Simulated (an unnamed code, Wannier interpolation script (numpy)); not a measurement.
**1T WSe2 monolayer: intrinsic spin Hall effect**

Wanted: a Wannier model of 1T WSe2 monolayer with spin–orbit coupling and its spin Hall conductivity.

Calculated with the unnamed code; PBE with U = 6 eV on W, plane waves, spinors with spin–orbit coupling; Wannier interpolation.

Most raw output is cut from this account.

## 1. The starting structure

The cell holds 3 atoms: 1 W and 2 Se. Its edges and angles: a = 3.869 Å, b = 3.869 Å, c = 16.250 Å, α = 90.0°, β = 90.0°, γ = 120.0°. own sheet built from covalent radii, 13 A of vacuum; start for a relaxation. Vacuum lies along c.

As a file:

```cif
data_structure
_symmetry_space_group_name_H-M 'P 1'
_symmetry_Int_Tables_number 1
_cell_length_a 3.8690
_cell_length_b 3.8690
_cell_length_c 16.2500
_cell_angle_alpha 90.000
_cell_angle_beta 90.000
_cell_angle_gamma 120.000
_cell_volume 210.66
loop_
_atom_site_label
_atom_site_type_symbol
_atom_site_fract_x
_atom_site_fract_y
_atom_site_fract_z
_atom_site_occupancy
W1 W 0.00000 0.00000 0.50000 1
Se2 Se 0.33333 0.66667 0.60013 1
Se3 Se 0.66667 0.33333 0.39987 1
```

 

## 2. Coarse relaxation

The built sheet is only a guess, so atoms and in-plane cell are relaxed first, cheaply: no spin–orbit coupling and a coarse mesh. The height of the cell is held.

input.yaml

```yaml
crystal:
  lattice:
    - [3.86904, 0.0, 0.0]
    - [-1.93452, 3.350687, 0.0]
    - [0.0, 0.0, 16.25]
  atoms:
    - { symbol: W, position: [0.0, 0.0, 0.5] }
    - { symbol: Se, position: [0.33333333, 0.66666667, 0.60013315] }
    - { symbol: Se, position: [0.66666667, 0.33333333, 0.39986685] }
kpoints:
  mp_grid: { grid: [5, 5, 1] }
scf:
  occupations: { method: fermi_dirac, width: 0.05 }
  max_iter: 100
hamiltonian:
  xc: pbe
relax:
  adjacent_minimum: "off"
  f_tol: 0.05
  max_steps: 40
  cell: { fix: [c, alpha, beta] }
```

Started as:

```bash
dft run input.yaml --threads 4 --pin off --max-ram 10240MiB --backend cpu --events-out ev --progress --plain --runs-dir out
```

It took 5.5 s on 4 threads of Arm Neoverse V1, shared host; peak memory 0.49 GiB; 17 s of CPU time.

Step by step:

```csv
step,energy less that of the first step (eV),largest force component (eV/Å),pressure (GPa),volume (Å³)
1,0.0000,1.9090,-6.37,210.66
2,-0.7887,0.4265,-1.88,197.62
3,-1.1828,0.4255,-0.75,178.28
4,-1.3857,0.0612,-0.75,159.88
5,-1.3927,0.0212,0.66,149.98
6,-1.4037,0.0198,-0.04,154.82
7,-1.4040,0.0069,-0.01,154.13
8*,-1.4022,0.0059,-0.02,154.13
```

Relaxation steps marked * repeat the geometry before them on a plane-wave basis chosen anew for their cell, so energy and pressure can jump there.

Forces are held to the 12 operations that the run works with; a distortion that breaks them can't arise in this run.

```csv
cell as run,before,after,change
a (Å),3.869,3.309,-14.5 %
b (Å),3.869,3.309,-14.5 %
```

The atoms that moved most (Å, along periodic axes as changes of fractional coordinates times the final cell, across vacuum about the mean position):

```csv
atom,dx,dy,dz,length
Se3,0.000,0.000,-0.080,0.080
Se2,0.000,0.000,0.080,0.080
```

The relaxed structure:

```cif
data_structure
_symmetry_space_group_name_H-M 'P 1'
_symmetry_Int_Tables_number 1
_cell_length_a 3.3094
_cell_length_b 3.3094
_cell_length_c 16.2500
_cell_angle_alpha 90.000
_cell_angle_beta 90.000
_cell_angle_gamma 120.000
_cell_volume 154.13
loop_
_atom_site_label
_atom_site_type_symbol
_atom_site_fract_x
_atom_site_fract_y
_atom_site_fract_z
_atom_site_occupancy
W1 W 0.00000 0.00000 0.50000 1
Se2 Se 0.33333 0.66667 0.60506 1
Se3 Se 0.66667 0.33333 0.39494 1
```

## 3. Relaxation

A finer mesh and a tighter force limit carry the relaxation on; a new start also renews the basis for the changed cell.

input.yaml

```yaml
crystal:
  lattice:
    - [3.3094048462, 0.0, 0.0]
    - [-1.6547024231, 2.8660286683, 0.0]
    - [0.0, 0.0, 16.25]
  atoms:
    - { symbol: W, position: [0.0, 0.0, 0.5] }
    - { symbol: Se, position: [0.3333333333, 0.6666666667, 0.6050604534] }
    - { symbol: Se, position: [0.6666666667, 0.3333333333, 0.3949395466] }
kpoints:
  mp_grid: { grid: [8, 8, 1] }
scf:
  occupations: { method: fermi_dirac, width: 0.05 }
  max_iter: 100
hamiltonian:
  xc: pbe
relax:
  adjacent_minimum: "off"
  f_tol: 0.01
  max_steps: 60
  cell: { fix: [c, alpha, beta] }
```

Elapsed: 2.6 s, on 4 threads; peak memory 0.46 GiB; 8.8 s of CPU time.

Relaxation path:

```csv
step,energy less that of the first step (eV),largest force component (eV/Å),pressure (GPa),volume (Å³)
1,0.0000,0.0921,0.06,154.13
2,-0.0020,0.0786,-0.21,152.36
3,-0.0025,0.0015,0.00,152.24
4*,-0.0023,0.0017,0.00,152.24
```

Relaxation steps marked * repeat the geometry before them on a plane-wave basis chosen anew for their cell, so energy and pressure can jump there.

Forces are held to the 12 operations that the run works with; a distortion that breaks them can't arise in this run.

```csv
cell as run,before,after,change
a (Å),3.309,3.289,-0.6 %
b (Å),3.309,3.289,-0.6 %
```

The atoms that moved most (Å, along periodic axes as changes of fractional coordinates times the final cell, across vacuum about the mean position):

```csv
atom,dx,dy,dz,length
Se2,0.000,0.000,0.018,0.018
Se3,0.000,0.000,-0.018,0.018
```

Final coordinates:

```
W Se
1.0
     3.28909    0.00000    0.00000
    -1.64454    2.84843    0.00000
     0.00000    0.00000   16.25000
W Se
1 2
Direct
  0.00000 0.00000 0.50000
  0.33333 0.66667 0.60619
  0.66667 0.33333 0.39381
```

## 4. The state with spin–orbit coupling

Without spin–orbit coupling the spin Hall conductivity of a non-magnetic crystal vanishes, so the run uses two-component states. It also sets the energy scale for the windows of the Wannier step. A path through the zone is solved too, as a test for the model.

input.yaml

```yaml
crystal:
  lattice:
    - [3.2890873008, 0.0, 0.0]
    - [-1.6445436504, 2.8484331577, 0.0]
    - [0.0, 0.0, 16.25]
  atoms:
    - { symbol: W, position: [0.0, 0.0, 0.5] }
    - { symbol: Se, position: [0.3333333333, 0.6666666667, 0.6061920935] }
    - { symbol: Se, position: [0.6666666667, 0.3333333333, 0.3938079065] }
kpoints:
  mp_grid: { grid: [7, 7, 1] }
  band_path:
    path:
      - [0.0, 0.0, 0.0]
      - [0.5, 0.0, 0.0]
      - [0.3333333333, 0.3333333333, 0.0]
      - [0.0, 0.0, 0.0]
    npoints: 15
scf:
  occupations: { method: fermi_dirac, width: 0.05 }
  n_extra_bands: 12
  max_iter: 120
hamiltonian:
  xc: pbe
  hubbard: { sites: [{ species: W, l: d, u_eff: 6.0 }], double_counting: amf }
magnetization:
  noncollinear: true
  spin_orbit: true
output:
  write_bands: true
  eigenvalues: true
checkpoint:
  write: ck
```

Run time: 26 s. Hardware: 4 threads; peak memory 1.2 GiB.

Read from the output:

| Property | Result |
| --- | --- |
| Fermi energy | 2.752 eV |

The run, held to time reversal, converged; its Fermi energy lies at 2.75 eV on this program's zero.

## 5. Topological invariants

The run restarts from the converged density, follows the filled states over planes of the zone, and reads parities where the symmetry of the state allows it.

input.yaml, the sections that differ from step 4:

```yaml
kpoints:
  mp_grid: { grid: [7, 7, 1] }
checkpoint:
  read: ck
output:
  topological_invariants: true
# crystal, scf, hamiltonian, magnetization: as in step 4
```

Run time: 44 s. Hardware: 4 threads; peak memory 1.3 GiB; 2.7 min of CPU time.

Planes of the zone:

```csv
normal,place,result
b3,centre,ν = 1
```

Odd-parity filled bands at the time-reversal-invariant points:

```csv
k,odd bands
"(0.0, 0.0, 0.0)",22
"(0.0, 0.5, 0.0)",24
"(0.5, 0.0, 0.0)",24
"(0.5, 0.5, 0.0)",24
```

The Z₂ index is 1: the filled bands are those of a quantum spin Hall system, with protected edge states across the direct gap. But these bands overlap the next ones in energy by 0.20 eV, so the system conducts: the index belongs to the lowest 46 bands, and no quantised response follows.

## 6. The Wannier set

Hall sums need up to millions of k-points, far too many to solve directly. Wannier functions carry the Hamiltonian from a coarse mesh to any point. States in the frozen window are kept exactly on the mesh, and the wide outer window gives the s and p orbitals states to project on.

Trial orbitals: W 6s, W 5d, Se 4s and Se 4p (28 spinor functions). The windows are counted from the Fermi energy of the run before: outer to 10.8 eV above it, frozen to 3.0 eV.

Edit input.yaml of step 5 so:

```diff
@@ -24,2 +24,10 @@
 output:
-  topological_invariants: true
+  wannier:
+    kmesh: [5, 5, 1]
+    projections:
+      - { species: W, l: s, shell: 6 }
+      - { species: W, l: d, shell: 5 }
+      - { species: Se, l: s, shell: 4 }
+      - { species: Se, l: p, shell: 4 }
+    seedname: w
+    disentanglement: { window: [-12.8, 13.51], frozen_window: [-12.8, 5.75] }
```

Run time: 20 s. Hardware: 4 threads; peak memory 1 GiB; 73 s of CPU time.

The run warns that some states missed the solver's threshold; the test on the path below shows whether that reached the model.

The run wrote the overlaps, projections and energies for the next step.

## 7. Berry-phase sums

Now the model is summed over the zone. Several meshes show the convergence; the finer ones use the symmetry of the state to skip equivalent points.

A script picks the subspace from the projections, lowers the spread by a short descent, and takes spin and orbital operators from the orthonormalised projections. Pairs of states closer than 0.02 eV are damped in the spin and orbital sums (the key broadening serves the optics alone). Meshes are rounded to multiples of the Wannier mesh, and the results are averaged over the point group, which imposes its zeros and equalities. The tops of the windows are set anew from the energies on the Wannier mesh. The cell holds 16.2 Å along the normal, vacuum included. Logs give S/cm of that cell; tables and results give the sheet's conductance, and components with a current or field along the normal have no meaning.

berry.in

```
seed = w
model = projections
fermi_energy = 2.75229
temperature = 100
threads = 4
electrons = 18
meshes = 55 55 1  125 125 1  185 185 1
reduce_mesh = true
outer_window = -12.8 13.28
frozen_window = -12.8 5.75
subspace_iterations = 15
spread_steps = 150
start = atomic
broadening = 0.1
bands_file = bands.tsv
path = 0 0 0  0.5 -0 -0  0.33333333 0.33333333 -0  0 0 0
check_window = 1.5
```

Started as:

```bash
python berry.py berry.in
```

It took 8.7 s on 4 threads; peak memory 0.15 GiB; 20 s of CPU time.

Counting electrons on the dense mesh moves the Fermi energy by +52 meV from the typed one; the mesh and smearing of the self-consistent run and the miss of the model all enter. All sums of the script use the moved value.

The model follows the run's bands within 1.5 eV of the Fermi energy to 48 meV r.m.s. and 189 meV at worst, inside the 50 and 400 meV that were set as limits.

Wannier model against the run's bands. The electronic bands at the labelled points (eV, zero at the Fermi level of the self-consistent run; # counts the bands kept):

```csv
point,#11,#12,#13,#14,#15,#16,#17,#18
Γ,-1.19,-1.19,0.10,0.10,0.42,0.42,0.48,0.48
0.47 of the way,-2.29,-2.29,-1.04,-1.03,0.23,0.24,1.66,1.66
M,-2.67,-2.66,-1.34,-1.33,0.81,0.84,2.44,2.48
0.53 of the way,-3.24,-3.24,-1.19,-1.19,0.84,0.85,2.29,2.29
K,-3.91,-3.91,-0.89,-0.88,0.81,0.82,2.11,2.12
0.53 of the way,-2.23,-2.22,-1.16,-1.14,0.13,0.15,1.72,1.73
Γ,-1.19,-1.19,0.10,0.10,0.42,0.42,0.48,0.48
```

The same for DFT:

```csv
point,#11,#12,#13,#14,#15,#16,#17,#18
Γ,-1.19,-1.19,0.10,0.10,0.42,0.42,0.48,0.48
M,-2.68,-2.68,-1.39,-1.39,1.00,1.00,2.68,2.68
K,-3.79,-3.79,-0.93,-0.93,0.69,0.69,1.92,1.92
Γ,-1.19,-1.19,0.10,0.10,0.42,0.42,0.48,0.48
```

On the meshes from coarse to fine the spin Hall component z:xy at 100 K reads -1.270, -1.163 and -1.165 (hbar/e) e²/h. The last step changes it by under 1 %, so at the Fermi energy the sum has settled for this model.

T = 100 K, mesh [185, 185, 1]. The spin Hall conductivity, z:xy by shift of the Fermi energy, zero at the neutral filling:

```csv
shift of the Fermi energy (eV),"spin Hall conductivity, z:xy ((hbar/e) e²/h)"
-1.50,-1.39
-1.35,-1.11
-1.20,-0.981
-1.05,-1.26
-0.95,-1.26
-0.80,-1.36
-0.65,-1.45
-0.50,-1.51
-0.35,-1.55
-0.20,-1.57
-0.05,-1.42
0.00,-1.17
0.05,-0.57
0.20,-0.696
0.35,-1.15
0.50,-0.984
0.65,-0.707
0.80,-0.592
0.95,0.038
1.05,0.003
1.20,0.026
1.35,0.047
1.50,0.097
```

## 8. A changed input

One choice of the model is changed to see whether the results hang on it: a narrow outer window.

Edit berry.in of step 7 so:

```diff
@@ -6,5 +6,4 @@
 electrons = 18
-meshes = 55 55 1  125 125 1  185 185 1
+meshes = 55 55 1  125 125 1
 reduce_mesh = true
-outer_window = -12.8 13.28
 frozen_window = -12.8 5.75
@@ -14,2 +13,3 @@
 broadening = 0.1
+outer_window = -12.8 8.81
 bands_file = bands.tsv
```

Started as:

```bash
python berry.py berry.in
```

The job ended after 7 s (4 threads; peak memory 0.15 GiB).

Read from the output:

| Quantity | Value |
| --- | --- |
| gauge-invariant spread | 47.09 Å² |
| miss along the path near the Fermi energy, r.m.s. | 0.06312 eV |
| miss along the path near the Fermi energy, largest | 0.2018 eV |
| total spread | 57.09 Å² |

The miss along the path goes from 48 to 63 meV r.m.s. That is beyond the limits, so its sums don't count.

## 9. Another try

One choice of the model is changed to see whether the results hang on it: another start of the spread descent.

Edit berry.in of step 8 so:

```diff
@@ -8,2 +8,3 @@
 reduce_mesh = true
+outer_window = -12.8 13.28
 frozen_window = -12.8 5.75
@@ -11,5 +12,4 @@
 spread_steps = 150
-start = atomic
 broadening = 0.1
-outer_window = -12.8 8.81
+start = sp3
 bands_file = bands.tsv
```

Started as:

```bash
python berry.py berry.in
```

The job ended after 7.1 s (4 threads; peak memory 0.15 GiB).

Numbers from this step:

```
gauge-invariant spread                             : 40.74 Å²
miss along the path near the Fermi energy, r.m.s.  : 0.04188 eV
miss along the path near the Fermi energy, largest : 0.1598 eV
total spread                                       : 47.73 Å²
```

On the same mesh the spin Hall value goes from -1.16 to -1.42 (hbar/e) e²/h, a change of 22 %, so this choice matters.

## 10. A check by hand

The log gives -277.8 (ħ/e) × S/cm for a cell 16.25 Å high. A sheet's conductance is that value times the height: -277.8 S/cm × 16.25×10⁻⁸ cm = -4.514×10⁻⁵ S. One quantum is e²/h = 3.874×10⁻⁵ S, so the sheet carries -1.165 (ħ/e) × e²/h, whatever the vacuum.

## 11. What came out

```yaml
spin_hall_conductivity_z_xy_spin_current_field_at_100_k: -1.165 (hbar/e) e²/h
wannier_functions: 28, miss along the path 48 meV r.m.s. near the Fermi energy
direct_gap_above_the_lowest_46_bands: open
z_index_of_the_sheet: 1
```

In words: The spin Hall conductivity z:xy is -1.17 (hbar/e) e²/h. Within ±1.0 eV this spin Hall component is largest in size, about -1.6, with the Fermi energy shifted by -0.25 eV; away from zero shift the mesh wasn't checked. The Z₂ index is 1: the filled bands are those of a quantum spin Hall system, with protected edge states across the direct gap. But these bands overlap the next ones in energy by 0.20 eV, so the system conducts: the index belongs to the lowest 46 bands, and no quantised response follows. Semilocal functionals can invert narrow gaps falsely. Only the intrinsic part is computed; wherever there are carriers, scattering adds side-jump and skew parts of either sign.

[Logs and program files are shortened in this print: banners, set-up blocks, solver, clock and traceback lines can be left out without a mark of their own.]

[Logs are printed without paths, hosts, clocks, repeated set-up lines and the standing remarks that a program may print on its own settings, such as how far it seeks lower states.]

[Hosts, paths, dates, database ids (printed as entryN), source tags and the programs' standing remarks are cut or masked in the printed files.]

[Where a cell is said to come from a database of computed structures, the database is the Materials Project.]

[Lattice constants of own cells that a recipe calls measured were typed without a cited source.]
